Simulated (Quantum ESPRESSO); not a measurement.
# Al5In3As8 (In on 38 % of the Al sites, one arrangement): unfolded bands, part 2 of 2

Aim: the bands of Al5In3As8 (In on 38 % of the Al sites, one arrangement) unfolded onto the small cell's zone, to see what the second element does to them. Spin–orbit coupling is left out of the bands unless a step names it.

Quantum ESPRESSO 7.5; DFT, LDA, plane waves, ultrasoft GBRV pseudopotentials, scalar-relativistic.

So far, gap on the k-mesh (eV): step 2 (relaxing the atoms) 0.768; step 3 (self-consistent run) 0.768.

The structure was built from a prototype and need not be the compound's stable phase.

## 5. Unfolding onto the small cell

The bands are solved at chosen points on the fixed potential, and their plane-wave coefficients give each state's weight in the small cell's zone.

File bands.in:

```
&control
  calculation = 'bands'
  prefix = 'pes'
  outdir = './tmp'
  pseudo_dir = './pp'
  verbosity = 'high'
/
&system
  ibrav = 0
  nat = 16
  ntyp = 3
  ecutwfc = 40.0
  ecutrho = 200.0
  occupations = 'smearing'
  nbnd = 67
  smearing = 'fd'
  degauss = 0.00147
/
&electrons
  conv_thr = 9.6e-08
  mixing_beta = 0.5
  electron_maxstep = 120
  diago_full_acc = .true.
/
ATOMIC_SPECIES
Al 26.9815 al_lda_v1.uspp.F.UPF
In 114.8180 in_lda_v1.4.uspp.F.UPF
As 74.9216 as_lda_v1.uspp.F.UPF
CELL_PARAMETERS angstrom
 0.000000000 5.809876650 5.809876650
 5.809876650 0.000000000 5.809876650
 5.809876650 5.809876650 0.000000000
ATOMIC_POSITIONS crystal
Al 0.000532650 -0.000148300 -0.000236050
Al 0.000532650 -0.000148300 0.499851700
Al 0.001593730 0.499468760 -0.000531240
Al 0.000532650 0.499763950 0.499851700
In 0.498649120 0.001574050 -0.000111590
Al 0.499456670 0.000181110 0.500181110
In 0.498649120 0.499888410 -0.000111590
In 0.498649120 0.499888410 0.501574050
As 0.109842230 0.130149710 0.130004030
As 0.125025890 0.124991370 0.624991370
As 0.109842230 0.630004030 0.130004030
As 0.109842230 0.630004030 0.630149710
As 0.635271150 0.114601640 0.135525580
As 0.635271150 0.114601640 0.614601640
As 0.641038230 0.619653920 0.119653920
As 0.635271150 0.635525580 0.614601640
K_POINTS crystal
34
 0.00000000 0.00000000 0.00000000 1
 -0.10000000 -0.10000000 -0.10000000 1
 -0.20000000 -0.20000000 -0.20000000 1
 -0.30000000 -0.30000000 -0.30000000 1
 -0.40000000 -0.40000000 -0.40000000 1
 0.50000000 0.50000000 0.50000000 1
 ! [... 26 more points ...]
 0.12500000 0.12500000 0.25000000 1
 0.06250000 0.06250000 0.12500000 1
```

The run is started by

```bash
> OMP_NUM_THREADS=1 mpirun -n 8 pw.x -nk 8 -in bands.in > bands.out
```

Elapsed: 2.1 min, on 8 MPI ranks of Intel Xeon Platinum 8559C (Emerald Rapids), shared host.

A(k,E), total over k along the path and E. Zero: valence-band maximum.

Ten even steps from '_' (0.01 eV⁻¹) to '@' (3.95 eV⁻¹), each cell a mean:
```
++****++**##==....--::________________--..____..--++==--::..
__________::%%@@@@++____________________________..::==**@@@@
______________....--......__________::______________........
____________________--==::..________________..----::________
____________________::::..::..__..::______::::..__..--______
______..::--..____::..__--..::----....----..__________::..__
::------....::......______::--::----::________________..::__
..____________--::..__________::..______________________..--
________________..________________________________________::
__________::++##%%==________________________________::==**@@
....::++**++::--::++++..______________________..----::----..
##**++::____::....::::==..__________________::--..__::..::..
____________..____....--++..____________..--::____::....____
__________....______::__::****--::::----::______....__::____
__________..__________..____::++**==..________..::__::______
________....__________..__________::--______::::__....______
________::______________::__________..------::____::________
______..________________....____________________::..________
____....__________________..__________________::..__________
__..::______________________::____________::--..____________
::::..________________________------------::________________
..______________________________..__________________________
```
Columns: k along the path (Å⁻¹) from 0 to 3.55 (not evenly spaced); rows upwards: E (eV) from -6.31 to 4.72.

Peaks of A(k,E) at the labelled points: for each region the eleven nearest the zero at most, each over 6 % of that point's highest, and the highest may be left out; weight and spread sum the levels within three half widths or 0.3 eV, so near peaks share levels. Peaks of the spectral function:

```csv
point,weight on,E (eV),A (1/eV),weight near the peak,rms spread of levels (eV)
L,total,-5.89,2.227,1.004,0.11
L,total,-5.69,2.206,1.004,0.11
L,total,-1.15,2.623,1.902,0.122
L,total,-0.89,4.262,1.902,0.122
L,total,1.19,1.61,0.695,0.132
L,total,1.43,1.401,0.865,0.178
L,total,1.63,1.209,0.605,0.149
L,total,1.85,0.507,0.321,0.099
L,total,4.41,3.013,1.549,0.111
L,total,4.47,2.893,1.549,0.111
L,total,4.63,3.022,1.549,0.111
Γ,total,-1.01,0.893,0.284,0.081
Γ,total,-0.15,4.964,2.545,0.076
Γ,total,-0.01,7.334,2.545,0.076
Γ,total,0.77,3.995,0.994,0.04
Γ,total,3.89,9.078,2.612,0.032
Γ,total,4.39,0.947,0.245,0.095
X,total,-5.89,1.433,0.993,0.099
X,total,-5.69,2.96,0.993,0.099
X,total,-2.39,6.466,1.944,0.037
X,total,1.19,1.717,0.893,0.148
X,total,1.43,1.844,0.826,0.148
X,total,1.85,2.478,0.674,0.079
X,total,2.23,1.356,0.309,0
U,total,-5.67,1.876,0.99,0.11
U,total,-5.45,2.403,0.993,0.111
U,total,-3.53,3.778,0.957,0
U,total,-2.01,3.445,0.953,0.075
U,total,1.91,3.64,0.912,0
U,total,4.15,0.43,0.125,0.1
U,total,4.55,3.231,0.82,0.015
K,total,-5.67,1.876,0.99,0.11
K,total,-5.45,2.403,0.993,0.111
K,total,-3.53,3.778,0.957,0
K,total,-2.01,3.445,0.953,0.075
K,total,1.91,3.64,0.912,0
K,total,4.15,0.43,0.125,0.1
K,total,4.55,3.231,0.82,0.015
```

Edge weights, by row:

```csv
state (among the solved points),E (eV),k1,k2,k3,weight
valence top,0,0,0,0,0.831
valence top,0,0.5,0,0,0.094
valence top,0,0.5,0.5,0.5,0.014
valence top,0,0,0,0.5,0.014
conduction bottom,0.768,0,0,0,0.975
conduction bottom,0.768,0.5,0,0,0.01
```

States with weight above 0.08 nearest the zero at L of the zone, within the window kept, -5.9 to 4.8 eV (levels that the program groups as degenerate share a row):

```csv
E (eV),"weight, total"
-1.19,0.32
-1.15,0.21
-1.00,0.43
-0.90,0.62
-0.86,0.32
1.05,0.08
1.19,0.34
1.42,0.27
1.63,0.24
1.86,0.08
```

States with weight above 0.08 nearest the zero at Γ of the zone, within the window kept, -5.9 to 4.8 eV (levels that the program groups as degenerate share a row):

```csv
E (eV),"weight, total"
-1.00,0.18
-0.16,0.88
0.00,1.66
0.77,0.97
3.88,1.68
3.95,0.93
4.38,0.14
```

States with weight above 0.08 nearest the zero at X of the zone, within the window kept, -5.9 to 4.8 eV (levels that the program groups as degenerate share a row):

```csv
E (eV),"weight, total"
-2.43,0.65
-2.39,0.33
-2.37,0.32
-2.34,0.64
1.05,0.20
1.19,0.33
1.42,0.37
1.63,0.09
1.86,0.58
2.24,0.31
```

States with weight above 0.08 nearest the zero at U of the zone, within the window kept, -5.9 to 4.8 eV (levels that the program groups as degenerate share a row):

```csv
E (eV),"weight, total"
-5.68,0.39
-5.45,0.54
-3.52,0.96
-2.00,0.86
1.91,0.91
4.54,0.81
```

## 6. What came out

```json
{
  "least gap of the main run, on its meshes and path": "0.77 eV",
  "valence top among the solved points": "0.00 eV, weight 0.83 at (0.00, 0.00, 0.00) of the small cell's zone",
  "conduction bottom among the solved points": "0.77 eV, weight 0.97 at (0.00, 0.00, 0.00) of the small cell's zone",
  "weight of the stored levels near the edges (6 eV each way at most) held by levels of under half a state": "33 %, in 15.7 levels a point"
}
```

In words: In Al5In3As8 (In on 38 % of the Al sites, one arrangement), 45 % of the unfolded weight of the stored levels near the edges (6 eV each way at most) lies in levels of weight 0.8 or more, which follow one band of the small cell, and 33 % in levels under 0.5; close or degenerate levels can share a band's weight without a visible splitting, and the cell has a gap of 0.77 eV. At 21.2 eV the valence spectrum has its highest listed peaks within 10.8 eV at 1.1 eV (As 4p), 1.9 eV (As 4p), 2.1 eV (As 4p), 2.8 eV (As 4p) and 5.5 eV (As 4p). At 1486.7 eV the valence spectrum has its highest listed peaks within 13 eV at 1.1 eV (As 4p), 1.9 eV (As 4p), 2.8 eV (As 4p), 5.5 eV (As 4p) and 10.4 eV (As 4s), and the deeper In 4d line at 14.1 eV is higher still (without the spin–orbit splitting that a measurement shows). The shell named is the one with most of the intensity, cross sections included, not always the one with most states there. In the main run, from 1486.7 eV towards hard X-rays the As 4s share grows by 25 points, as its cross section falls more slowly with photon energy than those of the shells it gains on. Semilocal functionals put filled localised shells such as In 4d too near the top of the filled states. The spectra rest on a 4×4×4 mesh, so closely spaced maxima can be ripples of the mesh. Spin–orbit coupling is left out, which matters for the heavy atoms here. Semilocal Kohn–Sham gaps are too small. Point labels of the unfolded spectra are those of the small cell's ideal zone; band tables of other cells use their own zones, and a strained cell shifts the points a little. One cell of 16 atoms and one direction of each star were sampled; over many such cells the split levels would merge into broadened bands.

[Logs are printed without paths, hosts, clocks, repeated set-up lines and the standing remarks that a program may print on its own settings, such as how far it seeks lower states.]

[Hosts, paths, dates, database ids (printed as entryN), source tags and the programs' standing remarks are cut or masked in the printed files.]

[Maps of the electrostatic potential energy from the unnamed code leave out the sawtooth potential of an applied field or a dipole correction, so their vacuum need not be flat; work functions include it.]
